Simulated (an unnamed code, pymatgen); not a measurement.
**ScBe2: how the pattern answers strain component zz**

Space group Fd-3m (no. 227, origin choice 1), a = 6.7624 Å.

| site | atom | x | y | z |
| --- | --- | --- | --- | --- |
| 8b | Sc | 0 | 0 | 1/2 |
| 16c | Be | 7/8 | 7/8 | 1/8 |

The structure is made up (other elements in a known structure type) and was relaxed with DFT (r2SCAN) in that symmetry; it need not be stable.

Calculated pattern (pymatgen): kinematic powder X-ray diffraction, neutral independent atoms without anomalous dispersion, Lorentz-polarisation factor of an unpolarised beam without monochromator, isotropic B of 0.61 Å² (Sc) and 0.72 Å² (Be).

Radiation: X-rays of λ = 0.5 Å; lines of intensity 1 or more. The frame has x along a, y in the ab plane and z along c*. The series: strain component zz, fractional coordinates held.

Lines within 0.002° are merged and each list is scaled to its strongest, cut at its first lines and, in the strained lists, at 1. Unstrained pattern:

```
2θ (°)   d (Å)      I       hkl
 7.343  3.9043   77.4       111
12.004  2.3909  100.0       220
14.086  2.0389   86.3       311
14.716  1.9521    2.5       222
17.008  1.6906    8.9       400
18.547  1.5514   16.1       331
20.869  1.3804   32.2       422
22.150  1.3014   24.9  511, 333
24.143  1.1954   15.4       440
25.267  1.1431    9.4       531
27.043  1.0692   11.4       620
28.059  1.0313    7.2       533
29.681  0.9761    1.2       444
30.617  0.9469    4.1  551, 711
32.121  0.9037   10.8       642
32.994  0.8804   10.6  731, 553
34.405  0.8453    1.7       800
```

Strain +0.003: cell a = 6.7624 Å, b = 6.7624 Å, c = 6.7827 Å, α = 90.00°, β = 90.00°, γ = 90.00°; space group I4_1/amd.

```csv
2θ (°),I,hkl
7.335,100.0,111
11.986,86.4,202
12.004,43.0,220
14.051,37.4,113
14.082,74.3,311
14.701,3.2,222
16.957,3.9,004
17.008,7.7,400
18.520,13.9,313
18.544,6.9,331
20.827,13.9,224
20.859,27.8,422
22.088,8.1,115
22.128,8.1,333
22.148,16.1,511
24.106,13.3,404
24.143,6.6,440
25.212,4.1,315
25.247,4.1,513
25.265,4.0,531
26.969,5.0,206
27.035,4.9,602
27.043,4.9,620
28.009,3.1,335
28.041,6.2,533
29.651,1.6,444
```

Strain +0.015: cell a = 6.7624 Å, b = 6.7624 Å, c = 6.8638 Å, α = 90.00°, β = 90.00°, γ = 90.00°; space group I4_1/amd.

```tsv
2θ (°)	I	hkl
7.307	100.0	111
11.915	87.1	202
12.004	42.6	220
13.915	38.2	113
14.067	73.9	311
14.643	3.2	222
16.755	4.0	004
17.008	7.6	400
18.416	14.0	313
18.532	6.8	331
20.662	14.2	224
20.817	27.7	422
21.844	8.4	115
22.041	8.1	333
22.138	15.9	511
23.962	13.5	404
24.143	6.6	440
24.996	4.2	315
25.170	4.1	513
25.256	4.0	531
26.677	5.2	206
27.003	4.9	602
27.043	4.9	620
27.814	3.2	335
27.971	6.2	533
29.532	1.6	444
```

At strain +0.015, 220 at 12.004° splits into 11.915° (202) and 12.004° (220); 311 at 14.086° splits into 13.915° (113) and 14.067° (311); 111 at 7.343° moves to 7.307°; 422 at 20.869° splits into 20.662° (224) and 20.817° (422). The symmetry falls from Fd-3m to I4_1/amd. A line shifts by Δ(2θ) = −2 tan θ Δd/d, more at high angle for equal Δd/d.

**Question.** Another member of the series gives these lines. What strain (same component and sign)?

```
2θ (°)      I
 7.323  100.0
11.956   86.7
12.004   42.8
13.994   37.8
14.076   74.1
14.677    3.2
16.872    3.9
17.008    7.6
18.477   13.9
18.539    6.9
20.758   14.1
20.841   27.7
21.986    8.2
22.091    8.1
22.144   16.0
24.046   13.4
24.143    6.6
25.121    4.1
```

The line 115 stands at 22.088° for +0.003 and 21.844° for +0.015. Here it is at 21.986°, which interpolates to +0.0080. Strain +0.008; cell a = 6.7624 Å, b = 6.7624 Å, c = 6.8165 Å, α = 90.00°, β = 90.00°, γ = 90.00°.

Wall times in the study that this comes from, which may hold more runs than are used here (ScBe2), all on 4 threads of Intel Xeon Platinum 8488C (Sapphire Rapids), shared host:

| program | run | level | atoms | k-mesh | cutoff | runs | wall time |
| --- | --- | --- | --- | --- | --- | --- | --- |
| pymatgen | X-ray powder pattern | – | – | – | – | 4 | 1.4 to 1.8 s each |
| unnamed code | cell relaxation | r2SCAN | 6 | 7×7×7 | 500 eV | 1 | 15 s |

[Logs are printed without paths, hosts, clocks, repeated set-up lines and the standing remarks that a program may print on its own settings, such as how far it seeks lower states.]

[A formula made up here can match a known compound.]
